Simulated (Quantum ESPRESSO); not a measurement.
# Carriers in Zn3CdTe4 (ordered alloy, x = 0.75, cubic ordering, run in its primitive cell, cell built by hand), part 4 of 7

Aim: where do the bands of Zn3CdTe4 (ordered alloy, x = 0.75, cubic ordering, run in its primitive cell, cell built by hand) have their extrema, how heavy are electrons and holes, and what Seebeck coefficient follows?

Quantum ESPRESSO 7.5; DFT PBEsol, scalar-relativistic, plane waves, GBRV ultrasoft pseudopotentials.

So far, gap on the ground-state mesh (eV): step 2 (a first look on a coarse mesh) 0.974; step 3 (relaxing cell and atoms, occupations fixed, SCF threshold …) 1.02. The relaxed cell has a = 6.176 Å (conventional setting).

The structure was built from a prototype and need not be the compound's stable phase.

### 5. Bands over the whole zone

Transport needs the bands over the whole zone. They are solved at fixed density on 8×8×8 points, with empty bands.

File nscf.in:

```
&control
  verbosity = 'high'
   calculation = 'nscf'
   prefix = 'x'
   outdir = './tmp'
   pseudo_dir = './pseudo'
/
&system
  nbnd = 62
   ibrav = 0
   nat = 8
   ntyp = 3
   ecutwfc = 45.0
   ecutrho = 270.0
   occupations = 'fixed'
/
&electrons
  diago_full_acc = .true.
  diago_thr_init = 1.0d-9
   conv_thr = 1.0d-12
   mixing_beta = 0.7
   electron_maxstep = 100
/
ATOMIC_SPECIES
 Zn     65.3800  Zn.upf
 Cd    112.4140  Cd.upf
 Te    127.6000  Te.upf
CELL_PARAMETERS angstrom
     6.175760718    0.000000000    0.000000000
     0.000000000    6.175760718    0.000000000
     0.000000000    0.000000000    6.175760718
ATOMIC_POSITIONS crystal
 Zn     0.000000000   0.000000000   0.500000000
 Zn     0.000000000   0.500000000   0.000000000
 Zn     0.500000000   0.000000000   0.000000000
 Cd     0.500000000   0.500000000   0.500000000
 Te     0.240331761   0.240331761   0.759668239
 Te     0.240331761   0.759668239   0.240331761
 Te     0.759668239   0.240331761   0.240331761
 Te     0.759668239   0.759668239   0.759668239
K_POINTS automatic
 8 8 8 0 0 0
```

Launch:

```
$ OMP_NUM_THREADS=1 mpirun -n 4 pw.x -nk 4 -in nscf.in > nscf.out
```

What it wrote:

```text
[banner, memory and clock lines left out]
Program PWSCF v.7.5

     Atomic positions and unit cell read from directory:
     ./tmp/x.save/

     Message from routine setup:
     using ibrav=0 with symmetry is DISCOURAGED, use correct ibrav instead

     G-vector sticks info

     bravais-lattice index     =            0
     lattice parameter (alat)  =      11.6705  a.u.
     unit-cell volume          =    1589.5273 (a.u.)^3
     number of atoms/cell      =            8
     number of atomic types    =            3
     number of electrons       =        96.00
     number of Kohn-Sham states=           62
     kinetic-energy cutoff     =      45.0000  Ry
     charge density cutoff     =     270.0000  Ry
     Exchange-correlation= SLA  PW   PSX  PSC
                           (   1   4  10   8   0   0   0)

     celldm(1)=  11.670496  celldm(2)=   0.000000  celldm(3)=   0.000000
     celldm(4)=   0.000000  celldm(5)=   0.000000  celldm(6)=   0.000000

     crystal axes: (cart. coord. in units of alat)
               a(1) = (   1.000000   0.000000   0.000000 )
               a(2) = (   0.000000   1.000000   0.000000 )
               a(3) = (   0.000000   0.000000   1.000000 )

     reciprocal axes: (cart. coord. in units 2 pi/alat)
               b(1) = (  1.000000  0.000000  0.000000 )
               b(2) = (  0.000000  1.000000  0.000000 )
               b(3) = (  0.000000  0.000000  1.000000 )

     PseudoPot. # 1 for Zn read from file:
     ./pseudo/Zn.upf
     Pseudo is Ultrasoft, Zval = 20.0
     Using radial grid of  943 points,  6 beta functions with:
                l(1) =   0
                l(2) =   0
                l(3) =   1
                l(4) =   1
                l(5) =   2
                l(6) =   2
     Q(r) pseudized with  8 coefficients,  rinner =    1.100   1.100   1.100
                                                       1.100   1.100

     PseudoPot. # 2 for Cd read from file:
     ./pseudo/Cd.upf
     Pseudo is Ultrasoft + core correction, Zval = 12.0
     Using radial grid of  889 points,  6 beta functions with:
                l(1) =   0
                l(2) =   0
                l(3) =   1
                l(4) =   1
                l(5) =   2
                l(6) =   2
     Q(r) pseudized with  6 coefficients,  rinner =    1.000   1.000   1.000
                                                       1.000   1.000

     PseudoPot. # 3 for Te read from file:
     ./pseudo/Te.upf
     Pseudo is Ultrasoft + core correction, Zval =  6.0
     Using radial grid of  891 points,  5 beta functions with:
                l(1) =   0
                l(2) =   0
                l(3) =   1
                l(4) =   1
                l(5) =   2
     Q(r) pseudized with  6 coefficients,  rinner =    1.800   1.800   1.800
                                                       1.800   1.800

     atomic species   valence    mass     pseudopotential
     Zn               20.00    65.38000     Zn( 1.00)
     Cd               12.00   112.41400     Cd( 1.00)
     Te                6.00   127.60000     Te( 1.00)

     24 Sym. Ops. (no inversion) found

   Cartesian axes

     site n.     atom                  positions (alat units)
         1        Zn     tau(   1) = (   0.0000000   0.0000000   0.5000000  )
         2        Zn     tau(   2) = (   0.0000000   0.5000000   0.0000000  )
         3        Zn     tau(   3) = (   0.5000000   0.0000000   0.0000000  )
         4        Cd     tau(   4) = (   0.5000000   0.5000000   0.5000000  )
         5        Te     tau(   5) = (   0.2403318   0.2403318   0.7596682  )
         6        Te     tau(   6) = (   0.2403318   0.7596682   0.2403318  )
         7        Te     tau(   7) = (   0.7596682   0.2403318   0.2403318  )
         8        Te     tau(   8) = (   0.7596682   0.7596682   0.7596682  )

   Crystallographic axes

     site n.     atom                  positions (cryst. coord.)
         1        Zn     tau(   1) = (  0.0000000  0.0000000  0.5000000  )
         2        Zn     tau(   2) = (  0.0000000  0.5000000  0.0000000  )
         3        Zn     tau(   3) = (  0.5000000  0.0000000  0.0000000  )
         4        Cd     tau(   4) = (  0.5000000  0.5000000  0.5000000  )
         5        Te     tau(   5) = (  0.2403318  0.2403318  0.7596682  )
         6        Te     tau(   6) = (  0.2403318  0.7596682  0.2403318  )
         7        Te     tau(   7) = (  0.7596682  0.2403318  0.2403318  )
         8        Te     tau(   8) = (  0.7596682  0.7596682  0.7596682  )

     number of k points=    35
                       cart. coord. in units 2pi/alat
        k(    1) = (   0.0000000   0.0000000   0.0000000), wk =   0.0039062
        k(    2) = (   0.0000000   0.0000000   0.1250000), wk =   0.0234375
        k(    3) = (   0.0000000   0.0000000   0.2500000), wk =   0.0234375
        k(    4) = (   0.0000000   0.0000000   0.3750000), wk =   0.0234375
        k(    5) = (   0.0000000   0.0000000  -0.5000000), wk =   0.0117188
        k(    6) = (   0.0000000   0.1250000   0.1250000), wk =   0.0468750
        [...]

                       cryst. coord.
        k(    1) = (   0.0000000   0.0000000   0.0000000), wk =   0.0039062
        k(    2) = (   0.0000000   0.0000000   0.1250000), wk =   0.0234375
        k(    3) = (   0.0000000   0.0000000   0.2500000), wk =   0.0234375
        k(    4) = (   0.0000000   0.0000000   0.3750000), wk =   0.0234375
        k(    5) = (   0.0000000   0.0000000  -0.5000000), wk =   0.0117188
        k(    6) = (   0.0000000   0.1250000   0.1250000), wk =   0.0468750
        [...]

     Dense  grid:   119177 G-vectors     FFT dimensions: (  64,  64,  64)

     Smooth grid:    64589 G-vectors     FFT dimensions: (  50,  50,  50)

     Dynamical RAM for                 wfc:       7.67 MB

     Dynamical RAM for     wfc (w. buffer):       7.67 MB

     Dynamical RAM for           str. fact:       5.46 MB

     Dynamical RAM for           local pot:       0.00 MB

     Dynamical RAM for          nlocal pot:      15.33 MB

     Dynamical RAM for                qrad:       3.96 MB

     Dynamical RAM for          rho,v,vnew:      11.46 MB

     Dynamical RAM for           G-vectors:       7.31 MB

     Dynamical RAM for          h,s,v(r/c):       0.70 MB

     Dynamical RAM for          <psi|beta>:       0.12 MB

     Dynamical RAM for                 psi:      15.33 MB

     Dynamical RAM for                hpsi:      15.33 MB

     Dynamical RAM for                spsi:      15.33 MB

     Dynamical RAM for      wfcinit/wfcrot:      15.42 MB

     Dynamical RAM for           addusdens:      87.74 MB

     The potential is recalculated from file :
     ./tmp/x.save/charge-density

     negative rho (up, down):  2.187E-02 0.000E+00
     Starting wfcs are   64 randomized atomic wfcs

     Band Structure Calculation
     Davidson diagonalization with overlap

     Computing kpt #:     1  of     9 on this pool

     Computing kpt #:     2  of     9 on this pool

     Computing kpt #:     3  of     9 on this pool

     Computing kpt #:     4  of     9 on this pool

     Computing kpt #:     5  of     9 on this pool

     Computing kpt #:     6  of     9 on this pool

     Computing kpt #:     7  of     9 on this pool

     Computing kpt #:     8  of     9 on this pool

     Computing kpt #:     9  of     9 on this pool

     ethr =  1.00E-09,  avg # of iterations = 50.8

     End of band structure calculation

          k = 0.0000 0.0000 0.0000 (  8217 PWs)   bands (ev):

  -119.6119-119.6119-119.6119 -73.9387 -73.9387 -73.9387 -73.9385 -73.9385
   -73.9385 -73.9304 -73.9304 -73.9304  -5.9417  -4.9021  -4.9021  -4.9021
    -2.2812  -2.2812  -2.2582  -2.2582  -2.2582  -1.0475  -1.0475  -1.0475
    -1.0353  -0.9629  -0.9629  -0.9629  -0.9507  -0.9507  -0.8573  -0.8573
    -0.8428  -0.7119  -0.7119  -0.7119   0.7391   0.7391   1.1905   3.6263
     3.6263   3.6263   3.6828   3.6828   3.6828   5.7936   5.7936   5.7936
     6.8144   7.8292   8.1032   8.1032   8.1032   8.1739   8.1739  10.1892
    10.1892  10.1892  13.2550  15.0702  15.0702  15.4694

          k = 0.0000 0.0000 0.1250 (  8137 PWs)   bands (ev):

  -119.6119-119.6119-119.6119 -73.9386 -73.9386 -73.9385 -73.9385 -73.9385
   -73.9385 -73.9303 -73.9303 -73.9303  -5.9092  -4.9473  -4.9018  -4.9018
    -2.2861  -2.2799  -2.2658  -2.2573  -2.2573  -1.0512  -1.0470  -1.0470
    -1.0231  -0.9697  -0.9682  -0.9682  -0.9538  -0.9391  -0.8607  -0.8573
    -0.8448  -0.7549  -0.7022  -0.7022   0.7510   0.8570   1.2684   3.5424
     3.5622   3.5622   3.5623   3.7309   3.7309   5.2674   5.6737   5.6737
     7.3306   7.9573   8.1269   8.3135   8.3135   8.3883   8.4118   9.9839
    10.3830  10.3830  13.5790  14.3435  14.6698  14.8262

          k = 0.0000 0.0000 0.2500 (  8121 PWs)   bands (ev):

  -119.6119-119.6119-119.6119 -73.9386 -73.9386 -73.9385 -73.9385 -73.9385
   -73.9385 -73.9303 -73.9303 -73.9303  -5.8150  -5.0721  -4.9013  -4.9013
    -2.3125  -2.2766  -2.2676  -2.2552  -2.2552  -1.0524  -1.0448  -1.0448
    -1.0012  -0.9816  -0.9816  -0.9764  -0.9644  -0.9195  -0.8710  -0.8575
    -0.8509  -0.8281  -0.6791  -0.6791   0.7814   1.0458   1.5858   3.2913
[...]
10.8975  10.8975  13.2998  13.6116  13.6116  13.6460

          k = 0.0000 0.0000 0.3750 (  8109 PWs)   bands (ev):

  -119.6119-119.6119-119.6118 -73.9385 -73.9385 -73.9385 -73.9385 -73.9385
[...]
3.1765   3.2514   3.2514   3.6485   4.1620   4.1620   4.9713   4.9713
     8.1731   8.5588   9.0447   9.2537   9.7180   9.7382   9.7530   9.7530
    11.6084  11.6084  12.3370  12.3370  12.4580  12.5514

     [... levels at further points cut ...]
          k =-0.5000-0.5000-0.5000 (  8144 PWs)   bands (ev):

  -119.6119-119.6119-119.6119 -73.9385 -73.9385 -73.9385 -73.9385 -73.9385
   -73.9385 -73.9303 -73.9303 -73.9303  -5.1913  -5.1913  -5.1913  -5.1053
    -2.2665  -2.2665  -2.2665  -2.2569  -2.2569  -1.0591  -1.0591  -1.0591
    -1.0056  -1.0056  -0.8873  -0.8873  -0.8873  -0.8628  -0.8628  -0.8628
    -0.7913  -0.7913  -0.7913  -0.7294   0.6789   0.6789   0.6789   0.8899
     4.7113   4.7113   4.8733   4.8733   4.8733   5.0879   5.0879   5.0879
     7.4304   7.4304   7.4304   7.6567  10.6172  10.6172  10.6172  10.8459
    10.8459  10.8459  11.0091  11.0091  13.0361  13.2782

     highest occupied, lowest unoccupied level (ev):     5.7936    6.8144

     XML data file, pseudopotentials, collected wavefunctions
```

Wall time 100 s (4 MPI ranks of Arm Neoverse V1, shared host); peak memory 0.16 GiB.

This step gave:

| Quantity | Value |
| --- | --- |
| gap on the band mesh | 1.021 eV |

(Continued in part 5 of 7.)

[Launcher and loader lines and one remark on files are left out of these logs.]

[Logs are printed without paths, hosts, clocks, repeated set-up lines and the standing remarks that a program may print on its own settings, such as how far it seeks lower states.]

[Hosts, paths, dates, database ids (printed as entryN), source tags and the programs' standing remarks are cut or masked in the printed files.]
